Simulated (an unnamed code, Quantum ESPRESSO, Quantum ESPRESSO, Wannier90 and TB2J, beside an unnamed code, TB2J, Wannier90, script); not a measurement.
**TB2J couplings of 1 ML V on W(001), 1 substrate layers against the force theorem without a model**

How far can couplings from a Wannier model of 1 ML V on W(001), 1 substrate layers be trusted?

Program: Quantum ESPRESSO, Wannier90 and TB2J, beside the unnamed code. Level of theory: PBE, plane waves, collinear spins. Results are calculated unless marked as measured.

This account leaves out most program logs.

In doubt: couplings from runs with rigid moments are approximate, which would bear on exchange couplings and what follows from them.

**1. Starting point**

The cell holds 2 atoms: 1 W and 1 V. Cell: a = 3.165 Å, b = 3.165 Å, c = 15.529 Å, α = 90.0°, β = 90.0°, γ = 90.0°. pseudomorphic film on a typed substrate lattice, hard-sphere layer spacings, unrelaxed, 14 A of vacuum. Vacuum lies along c.

 

**2. The magnetic state**

Isotropic couplings come from the two spin channels of a collinear state, so this run has no spin–orbit coupling. It also sets the energy scale for the windows.

Starting order: parallel moments.

scf.in reads:

```
&control
  calculation = 'scf', prefix = 'w', outdir = './tmp', pseudo_dir = './pseudo'
/
&system
  ibrav = 0, nat = 2, ntyp = 2
  ecutwfc = 71
  occupations = 'smearing', smearing = 'fd', degauss = 0.003675
  nbnd = 29
  nspin = 2
  starting_magnetization(1) = 0.107
  starting_magnetization(2) = 0.173
/
&electrons
  conv_thr = 1e-09, mixing_beta = 0.4, mixing_mode = 'plain', electron_maxstep = 100
/
CELL_PARAMETERS angstrom
 3.16469000 0.00000000 0.00000000
 0.00000000 3.16469000 0.00000000
 0.00000000 0.00000000 15.52917300
ATOMIC_SPECIES
 W 1.0 W.upf
 V 1.0 V.upf
ATOMIC_POSITIONS crystal
 W 0.00000000 0.00000000 0.45076400
 V 0.50000000 0.50000000 0.54923600
K_POINTS automatic
 7 7 1 0 0 0
```

Started as:

```
> OMP_NUM_THREADS=1 mpirun -n 2 pw.x -nk 2 -in scf.in > scf.out
```

This step gave:

```
Fermi energy           : 0.879 eV
magnetization          : 0.69 μB
absolute magnetization : 3.48 μB
```

Spin moment in the sphere by atom:

```
atom  spin moment in the sphere (μB)
  W1                           -0.93
  V2                            1.73
```

The run ends ferrimagnetic; some typed moments changed sign, turned or fell under 0.15 μB.

**3. Non-self-consistent run**

This interface needs every point of a uniform mesh, without symmetry, and many empty states for the outer window.

nscf.in reads:

```
&control
  calculation = 'nscf', prefix = 'w', outdir = './tmp', pseudo_dir = './pseudo', verbosity = 'low'
/
&system
  ibrav = 0, nat = 2, ntyp = 2
  ecutwfc = 71
  occupations = 'smearing', smearing = 'fd', degauss = 0.003675
  nbnd = 89
  nspin = 2
  starting_magnetization(1) = 0.107
  starting_magnetization(2) = 0.173
  nosym = .true., noinv = .true.
/
&electrons
  conv_thr = 1e-09, mixing_beta = 0.4, mixing_mode = 'plain', electron_maxstep = 100, diago_full_acc = .true.
/
CELL_PARAMETERS angstrom
 3.16469000 0.00000000 0.00000000
 0.00000000 3.16469000 0.00000000
 0.00000000 0.00000000 15.52917300
ATOMIC_SPECIES
 W 1.0 W.upf
 V 1.0 V.upf
ATOMIC_POSITIONS crystal
 W 0.00000000 0.00000000 0.45076400
 V 0.50000000 0.50000000 0.54923600
K_POINTS crystal
16
 0.0000000000 0.0000000000 0.0000000000 0.06250000
 0.0000000000 0.2500000000 0.0000000000 0.06250000
 0.0000000000 0.5000000000 0.0000000000 0.06250000
 ... (the rest of the uniform mesh)
```

Started as:

```
> OMP_NUM_THREADS=1 mpirun -n 2 pw.x -nk 2 -in nscf.in > nscf.out
```

**4. The interface to Wannier90, spin up**

Overlaps and projections are written for Wannier90; the same call with spin_component = 'down' serves the other channel.

pw2wan.in reads:

```
&inputpp
  outdir = './tmp', prefix = 'w', seedname = 'w_up'
  write_mmn = .true., write_amn = .true., spin_component = 'up'
/
```

Started as:

```
> OMP_NUM_THREADS=1 mpirun -n 2 pw2wannier90.x -in pw2wan.in > pw2wannier90_up.out
```

**5. Wannier90, spin up**

The subspace is chosen for smoothness across the zone with the frozen states kept; with no localisation steps the functions are the projections of the trial orbitals on that subspace.

w_up.win reads:

```
num_wann = 18
num_bands = 81
exclude_bands = 1-8
dis_win_max = 33.77
dis_froz_max = 3.88
dis_num_iter = 100
dis_conv_tol = 1e-7
dis_mix_ratio = 0.8
num_iter = 0
conv_tol = 1e-6
conv_window = 4
num_print_cycles = 50
guiding_centres = true
write_hr = true
write_xyz = true
begin projections
f=0.000000,0.000000,0.450764:s;p;d
f=0.500000,0.500000,0.549236:s;p;d
end projections
begin unit_cell_cart
ang
 3.16469000 0.00000000 0.00000000
 0.00000000 3.16469000 0.00000000
 0.00000000 0.00000000 15.52917300
end unit_cell_cart
begin atoms_frac
W 0.00000000 0.00000000 0.45076400
V 0.50000000 0.50000000 0.54923600
end atoms_frac
mp_grid = 4 4 1
begin kpoints
 0.0000000000 0.0000000000 0.0000000000
 0.0000000000 0.2500000000 0.0000000000
 0.0000000000 0.5000000000 0.0000000000
 ... (the rest of the uniform mesh)
end kpoints
```

Started as:

```
> OMP_NUM_THREADS=1 mpirun -n 2 wannier90.x w_up > wannier90_up.out
```

Wannier90's subspace iteration was stopped at its cap, which is common practice; the check of the interpolation is the first test of the model.

This step gave:

| Quantity | Value |
| --- | --- |
| gauge-invariant spread | 18.03 Å² |
| diagonal spread | 0.07372 Å² |
| off-diagonal spread | 14.39 Å² |
| total spread | 32.49 Å² |

Interpolated by postw90 (geninterp) along a path through the zone, the model misses the run's bands near the Fermi energy by 29 meV r.m.s. (219 meV at most).

**6. Wannier90, spin down**

w_dn.win is the same file as w_up.win; the overlaps are those of the other spin channel.

Started as:

```
> OMP_NUM_THREADS=1 mpirun -n 2 wannier90.x w_dn > wannier90_dn.out
```

Wannier90's subspace iteration was stopped at its cap, which is common practice; the check of the interpolation is the first test of the model.

Read from the output:

- gauge-invariant spread: 17.54 Å²
- diagonal spread: 0.04879 Å²
- off-diagonal spread: 13.45 Å²
- total spread: 31.04 Å²

Interpolated by postw90 (geninterp) along a path through the zone, the model misses the run's bands near the Fermi energy by 30 meV r.m.s. (127 meV at most).

**7. Couplings by TB2J, mesh 7×7×1**

TB2J builds Green's functions from the two spin models and rotates the on-site exchange splitting of each magnetic atom.

Started as:

```
> OMP_NUM_THREADS=1 wann2J.py --posfile POSCAR --efermi 0.8790 --kmesh 7 7 1 --elements V W --prefix_up w_up --prefix_down w_dn --emin -7.1 --nz 60 --rcut 8 --np 1 --output_path TB2J_results > tb2j.out
```

exchange.out, its first lines:

```text
==========================================================================================
Information:
Exchange parameters generated by TB2J 0.9.22
 Input from collinear Wannier90 data.
 Tight binding data from ./.
 Prefix of wannier function files:w_up and w_dn.
Warning: Please check if the noise level of Wannier function Hamiltonian to make sure it is much smaller than the exchange values.

Wannier90 WS interpolation: global ndegen Wigner-Seitz weights (scheme 1).

==========================================================================================
Cell (Angstrom):
3.16469000  0.00000000  0.00000000
0.00000000  3.16469000  0.00000000
0.00000000  0.00000000  15.52917300

==========================================================================================
Atoms:
(Note: charge and magmoms only count the wannier functions.)
Atom number        x             y             z       w_charge  w_magmom
W1              0.00000000    0.00000000    6.99999214    5.7471   -1.5352
V1              1.58234500    1.58234500    8.52918086    5.2443    2.2278
Total                                                    10.9914    0.6926

==========================================================================================
Orbitals used in decomposition:
The name of the orbitals for the decomposition:
W1 : ['orb_1', 'orb_2', 'orb_3', 'orb_4', 'orb_5', 'orb_6', 'orb_7', 'orb_8', 'orb_9']
V1 : ['orb_1', 'orb_2', 'orb_3', 'orb_4', 'orb_5', 'orb_6', 'orb_7', 'orb_8', 'orb_9']

==========================================================================================
Exchange:
    i      j          R        J_iso(meV)          vector          distance(A)
----------------------------------------------------------------------------------------
   W1    V1    ( -1,  -1,   0) -23.0645   (-1.582, -1.582,  1.529)  2.710
J_iso: -23.0645
Combined J tensor (meV) [J = Jiso*I + DMI_antisymmetric + Jani_symmetric]:
[[-23.064   0.      0.   ]
 [  0.    -23.064   0.   ]
 [  0.      0.    -23.064]]
----------------------------------------------------------------------------------------
   W1    V1    ( -1,   0,   0) -23.5815   (-1.582,  1.582,  1.529)  2.710
J_iso: -23.5815
Combined J tensor (meV) [J = Jiso*I + DMI_antisymmetric + Jani_symmetric]:
[[-23.581   0.      0.   ]
 [  0.    -23.581   0.   ]
 [  0.      0.    -23.581]]
----------------------------------------------------------------------------------------
   W1    V1    (  0,  -1,   0) -23.5815   ( 1.582, -1.582,  1.529)  2.710
J_iso: -23.5815
Combined J tensor (meV) [J = Jiso*I + DMI_antisymmetric + Jani_symmetric]:
[[-23.581   0.      0.   ]
 [  0.    -23.581   0.   ]
 [  0.      0.    -23.581]]
----------------------------------------------------------------------------------------
   W1    V1    (  0,   0,   0) -23.8861   ( 1.582,  1.582,  1.529)  2.710
J_iso: -23.8861
Combined J tensor (meV) [J = Jiso*I + DMI_antisymmetric + Jani_symmetric]:
[[-23.886   0.      0.   ]
 [  0.    -23.886   0.   ]
```

**8. The force theorem without a model**

The same theorem can be summed over the plane-wave states with the whole exchange field, which needs no model and serves as the reference.

input.yaml reads:

```yaml
crystal:
  lattice:
    - [3.16469, 0.0, 0.0]
    - [0.0, 3.16469, 0.0]
    - [0.0, 0.0, 15.529173]
  atoms:
    - { symbol: W, position: [0.0, 0.0, 0.450764], spin: 1.0 }
    - { symbol: V, position: [0.5, 0.5, 0.549236], spin: 1.5 }
magnetization:
  spin_polarized: true
kpoints:
  mp_grid: { grid: [7, 7, 1] }
scf:
  occupations: { method: fermi_dirac, width: 0.1 }
  max_iter: 120
hamiltonian:
  xc: pbe
output:
  eigenstates:
    nscf_kmesh: { grid: [8, 8, 1] }
    top_band: c40
    exchange_couplings: { magnetic: [{ species: V }, { species: W }], moments: rigid }
```

Started as:

```
> dft run input.yaml --threads 2 --pin off --max-ram 5120MiB --backend cpu --events-out ev --progress --plain --runs-dir out
```

The job ended after 20 s (2 threads; peak memory 0.47 GiB; 39 s of CPU time).

Both sets by shell (meV; means, or a range where the pairs of a shell differ clearly):

```
       pair  distance (Å)  pairs           TB2J  without a model
V-W opposed         2.710      8          -23.5            -13.9
        V-V         3.165      4           12.9             9.12
        W-W         3.165      4           7.65             5.68
        V-V         4.476      4   3.04 to 3.30             3.24
        W-W         4.476      4           2.09             1.17
V-W opposed         5.232     16  0.728 to 1.10            0.620
        V-V         6.329      4          -1.85          -2.7e-5
        W-W         6.329      4         -0.717           0.0764
```

**9. Results**

```yaml
j_of_v_w_opposed_at_2p710_a_tb2j: -23.5 meV
j_of_v_w_opposed_at_2p710_a_without_a_model: -13.9 meV
r_m_s_difference_over_the_listed_pairs: 64 % of the reference
```

**Reading.** For the strongest shell of the reference, V-W opposed at 2.710 Å, TB2J gives -23.5 meV and the sum without a model -13.9 meV; over all listed pairs the two differ by 64 % of the reference (r.m.s.). The TB2J set misses by more than a quarter, so it isn't confirmed. TB2J takes the on-site part of the exchange splitting and leaves out spin-dependent hoppings, so its couplings hang on the Wannier functions; known faults of TB2J with misplaced Wannier centres can add to a miss. The reference is free of that choice, but its convergence in the mesh wasn't tested. Potentials (norm-conserving and PAW), meshes and smearings (0.05 and 0.1 eV) differ too, and the largest site moments are 1.73 and 1.53 μB. Both rotate rigid moments at a frozen potential, which can miss size and sign. The run left the typed order; the couplings belong to the state that it reached.

[Logs and program files are shortened in this print: banners, set-up blocks, solver, clock and traceback lines can be left out without a mark of their own.]

[Logs are printed without paths, hosts, clocks, repeated set-up lines and the standing remarks that a program may print on its own settings, such as how far it seeks lower states.]

[Hosts, paths, dates, database ids (printed as entryN), source tags and the programs' standing remarks are cut or masked in the printed files.]

[Where a cell is said to come from a database of computed structures, the database is the Materials Project.]

[Lattice constants of own cells that a recipe calls measured were typed without a cited source.]

[This study's Quantum ESPRESSO runs used version 7.5.]
